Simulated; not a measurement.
# Lattice dynamics of (SiC)1(AlN)3 [001] superlattice, started as zinc blende, part 2 of 2

The cell of (SiC)1(AlN)3 [001] superlattice, started as zinc blende is at rest. What are its phonons?

DFT PBEsol, scalar-relativistic, plane waves, PAW.

So far: Starting point; Modes at Γ.

The structure was built from a prototype and need not be the compound's stable phase.

### Step 2. Modes at Γ (continued)

Static second-order susceptibility (pm/V), twice the coefficient d of second-harmonic generation. Second order susceptibility, by row:

| field along | xx | yy | zz | yz | xz | xy |
| --- | --- | --- | --- | --- | --- | --- |
| x | 0 | 0 | 0 | 4.04 | 5.99 | 0 |
| y | 0 | 0 | 0 | 5.99 | 4.04 | 0 |
| z | 5.99 | 5.99 | 0.79 | 0 | 0 | 4.04 |

Before it was imposed, the acoustic sum rule was missed by 2.2e-4 eV/Å² and the charge sum rule by 0.0037 e. Small misses are needed for a sound result but don't prove that mesh and cutoff are converged. The lowest optical mode is real, 229 cm⁻¹.

The log warns of the k mesh: “the force constants stand on the 8×8×4 k-mesh, whose period is 13.60 times the interband length at k = (0.0000, 0.0000, 0.0000), direct gap 1.341 eV, under 14: take them and everything formed from them as unconverged”.

### Step 3. Another isotope, element C, natural mass 12.011 amu

An isotope changes the mass and not the force constants, so no new electronic calculation is needed; the shifts show which modes move this element.

The same force constants with the mass of C changed from 12.011 to 13.003 u (phonopy, no LO-TO term). Both lists are sorted by frequency; levels can cross, so a row need not hold one and the same mode. Modes under 3 cm⁻¹ are left out. Isotope shifts, by row:

| q | rank | natural mass (cm⁻¹) | changed mass (cm⁻¹) |
| --- | --- | --- | --- |
| 0 0 0 | 4 | 229.2 | 228.5 |
| 0 0 0 | 5 | 229.6 | 229.1 |
| 0 0 0 | 6 | 254.5 | 254.1 |
| 0 0 0 | 7 | 257 | 256.6 |
| 0 0 0 | 8 | 331 | 330.1 |
| 0 0 0 | 9 | 331.8 | 330.8 |
| 0 0 0 | 10 | 343.3 | 341.6 |
| 0 0 0 | 11 | 357.1 | 357.1 |
| 0 0 0 | 12 | 519.4 | 519.3 |
| 0 0 0 | 13 | 578 | 577.9 |
| 0 0 0 | 14 | 601 | 601 |
| 0 0 0 | 15 | 610.6 | 610.6 |
| 0 0 0 | 16 | 659.4 | 659 |
| 0 0 0 | 17 | 668.3 | 668.1 |
| 0 0 0 | 18 | 687.1 | 675 |
| 0 0 0 | 19 | 696.2 | 693.3 |
| 0 0 0 | 20 | 702 | 696.2 |
| 0 0 0 | 21 | 721.3 | 716.2 |
| 0 0 0 | 22 | 820.7 | 820 |
| 0 0 0 | 23 | 877 | 857.3 |
| 0 0 0 | 24 | 888 | 862.9 |

A mode of this element alone would shift by -3.89 %. The highest zone-centre frequency without the field goes from 888.0 to 862.9 cm⁻¹ (-2.8 %). The product of the frequency ratios over all optical modes at Γ is 0.896; the product rule, (m/m′)^(3k/2) (M′/M)^(3/2) with k = 1 such atoms and M the mass of the cell, gives 0.896.

### Step 4. Another isotope, element N, natural mass 14.007 amu

The same for N, from 14.01 to 15.00 u.

The same force constants with the mass of N changed from 14.007 to 15.000 u (phonopy, no LO-TO term). Both lists are sorted by frequency; levels can cross, so a row need not hold one and the same mode. Modes under 3 cm⁻¹ are left out. Isotope shifts, by row:

| q | rank | natural mass (cm⁻¹) | changed mass (cm⁻¹) |
| --- | --- | --- | --- |
| 0 0 0 | 4 | 229.2 | 227.5 |
| 0 0 0 | 5 | 229.6 | 228.2 |
| 0 0 0 | 6 | 254.5 | 252.7 |
| 0 0 0 | 7 | 257 | 255 |
| 0 0 0 | 8 | 331 | 329.9 |
| 0 0 0 | 9 | 331.8 | 330.7 |
| 0 0 0 | 10 | 343.3 | 341.3 |
| 0 0 0 | 11 | 357.1 | 353.1 |
| 0 0 0 | 12 | 519.4 | 505.2 |
| 0 0 0 | 13 | 578 | 577.5 |
| 0 0 0 | 14 | 601 | 586.6 |
| 0 0 0 | 15 | 610.6 | 594.9 |
| 0 0 0 | 16 | 659.4 | 644.7 |
| 0 0 0 | 17 | 668.3 | 651.2 |
| 0 0 0 | 18 | 687.1 | 672.4 |
| 0 0 0 | 19 | 696.2 | 679.5 |
| 0 0 0 | 20 | 702 | 699.7 |
| 0 0 0 | 21 | 721.3 | 702.4 |
| 0 0 0 | 22 | 820.7 | 802.4 |
| 0 0 0 | 23 | 877 | 873.6 |
| 0 0 0 | 24 | 888 | 888 |

A mode of this element alone would shift by -3.37 %. The highest zone-centre frequency without the field goes from 888.0 to 888.0 cm⁻¹ (-0.0 %). The product of the frequency ratios over all optical modes at Γ is 0.755; the product rule, (m/m′)^(3k/2) (M′/M)^(3/2) with k = 3 such atoms and M the mass of the cell, gives 0.755.

### Step 5. Isotope substitution, element Si, natural mass 28.085 amu

The same for Si, from 28.09 to 29.97 u.

The same force constants with the mass of Si changed from 28.085 to 29.974 u (phonopy, no LO-TO term). Both lists are sorted by frequency; levels can cross, so a row need not hold one and the same mode. Modes under 3 cm⁻¹ are left out. Isotope shifts, by row:

| q | rank | natural mass (cm⁻¹) | changed mass (cm⁻¹) |
| --- | --- | --- | --- |
| 0 0 0 | 4 | 229.2 | 226.8 |
| 0 0 0 | 5 | 229.6 | 227.2 |
| 0 0 0 | 6 | 254.5 | 253.9 |
| 0 0 0 | 7 | 257 | 256.4 |
| 0 0 0 | 8 | 331 | 328.5 |
| 0 0 0 | 9 | 331.8 | 329.4 |
| 0 0 0 | 10 | 343.3 | 340.2 |
| 0 0 0 | 11 | 357.1 | 356.4 |
| 0 0 0 | 12 | 519.4 | 516.9 |
| 0 0 0 | 13 | 578 | 574.6 |
| 0 0 0 | 14 | 601 | 601 |
| 0 0 0 | 15 | 610.6 | 610.6 |
| 0 0 0 | 16 | 659.4 | 657.4 |
| 0 0 0 | 17 | 668.3 | 668 |
| 0 0 0 | 18 | 687.1 | 687 |
| 0 0 0 | 19 | 696.2 | 696.2 |
| 0 0 0 | 20 | 702 | 701.9 |
| 0 0 0 | 21 | 721.3 | 721.3 |
| 0 0 0 | 22 | 820.7 | 819.2 |
| 0 0 0 | 23 | 877 | 872.7 |
| 0 0 0 | 24 | 888 | 880.7 |

A mode of this element alone would shift by -3.20 %. The highest zone-centre frequency without the field goes from 888.0 to 880.7 cm⁻¹ (-0.8 %). The product of the frequency ratios over all optical modes at Γ is 0.923; the product rule, (m/m′)^(3k/2) (M′/M)^(3/2) with k = 1 such atoms and M the mass of the cell, gives 0.923.

### Step 6. What came out

```yaml
space_group_within_0p01_a: Pmm2
volume_per_atom: 10.5 Å³
gap_on_the_k_mesh: 0.741 eV
highest_optical_mode_at_the_zone_centre_no_lo_to_term: 888 cm⁻¹
top_of_the_zone_centre_spectrum_with_the_field: 968 cm⁻¹
lowest_optical_zone_centre_mode: 229 cm⁻¹
mean_high_frequency_dielectric_constant: 5.32
mean_static_dielectric_constant: 9.78
largest_born_charge_third_of_the_trace: 2.92 e
imaginary_modes_at_gamma_the_only_wavevector_solved: none
```

**Reading.** The structure is stable against zone-centre distortions, since no mode there is imaginary; runs at other wavevectors are not part of this account. Without the field, the optical modes at Γ span 229 to 888 cm⁻¹. The dispersion is not part of this account. The highest mode in this list at Γ, 888.0 cm⁻¹, is mostly motion of C (73 % of the kinetic energy). With the macroscopic field of the longitudinal modes the top of the zone-centre spectrum lies at 968 cm⁻¹, against 888 cm⁻¹ without it. Lattice motion raises the mean dielectric constant from 5.318 to 9.782. The strongest infrared line is at 659 cm⁻¹. Averaged over orientations, the strongest Raman line at 532 nm and 300 K is at 877 cm⁻¹, among the modes without the field; their longitudinal partners can be Raman active too. The tensors are the static, non-resonant ones, while 532 nm light (2.33 eV) lies above the computed gap. With the field response the log warns that the k mesh is coarse for the force constants too, so the frequencies may not be converged. The starting cell was built on a prototype and not taken from a measurement, so the phase need not exist. These are harmonic frequencies at zero temperature: anharmonic shifts, linewidths and thermal expansion are left out.

Cost of the run (DFPT phonons and Raman tensors, PBEsol, Al3SiCN3, 8 atoms, k-mesh 8×8×4, cutoff 420 eV): 2.8 min of wall time on 8 threads of Arm Neoverse V2, shared host.

[Logs are printed without paths, hosts, clocks, repeated set-up lines and the standing remarks that a program may print on its own settings, such as how far it seeks lower states.]

[Hosts, paths, dates, database ids (printed as entryN), source tags and the programs' standing remarks are cut or masked in the printed files.]
